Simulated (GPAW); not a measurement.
## Ru chain with two Se atoms in line: current against bias, fitted and tested on a withheld row

System: Ru chain with two Se atoms in line, 14 Ru and 2 Se in the cell. Cell as run: a = 9.000, b = 9.000, c = 36.037 Å, angles 90.0, 90.0, 90.0°, 16 atoms. From the study “The basis that the transmission of a Ru chain with two Se atoms in line needs”.

Method: GPAW LCAO, PAW setups; Landauer transmission from Green's functions with principal layers (ASE), zero bias; GPAW LCAO, PAW setups; Landauer transmission from Green's functions with principal layers (ASE), zero bias (GPAW 26.7.0). Settings shared by all rows: DZP basis, PBE, grid spacing 0.2 Å, smearing width 0.1 eV, energies (-2, 2, 0.05) eV, broadening 0.0001 eV, 1×1×2 SCF mesh, 10 k-points along the leads, period 11.25 Å, temperature 77 K. The geometry was built from estimated bond lengths and not relaxed, so the numbers describe this model structure. The run had no spin polarisation, so a magnetic state, which chains and small molecules with open shells often have, wasn't tested. The currents use the zero-bias T(E) throughout, which holds only while the bias is small against the distance to the nearest feature.

Current through one cell, from the zero-bias transmission. not self-consistent under bias; the bias window is split evenly.

The table, with one value held back:

| bias (V) | current (μA) |
| --- | --- |
| 0.1 | 19.3 |
| 0.2 | 38.6 |
| 0.5 | 95.9 |
| 1 | ? |
| 1.5 | 278.9 |
| 2 | 367.2 |

Q: What current should the row at bias = 1 V hold? Fit a suitable law to the other rows.

**Law.** With a transmission fixed at zero bias and a window split evenly, the current is odd in the bias: the first term is the conductance and the next ones follow the change of the transmission across the window. In symbols, I = c1 V + c3 V³ + c5 V⁵, with current in μA.

**Fit.** Least squares on 5 rows gives c1 = 192.854, c3 = -4.0573 and c5 = 0.436.

| bias (V) | computed | fit | computed − fit |
| --- | --- | --- | --- |
| 0.1 | 19.3 | 19.28 | 0.02 |
| 0.2 | 38.6 | 38.54 | 0.06 |
| 0.5 | 95.9 | 95.93 | -0.03 |
| 1.5 | 278.9 | 278.90 | 0.00 |
| 2 | 367.2 | 367.20 | 0.00 |

In this fit the linear term is a conductance of 2.49 G₀ (G₀ = 77.48 μS).

**Prediction.** At bias = 1 V the law predicts 189.23 μA. The computed value is 188.9 μA, 0.33 below the prediction (0.2 % of it). The row lies between fitted rows, so this is an interpolation. The miss is 10 times the rms residual of the fit, 0.03.

The run (GPAW, transmission, PBE, LCAO, Ru7Se, 16 atoms, k-mesh 1×1×2, basis dzp, transverse mesh 1×1) took 6 min on 1 thread of Intel Xeon Platinum 8259CL at 2.50GHz (Skylake/Cascade Lake), shared host.

[Hosts, paths, dates, database ids (printed as entryN), source tags and the programs' standing remarks are cut or masked in the printed files.]
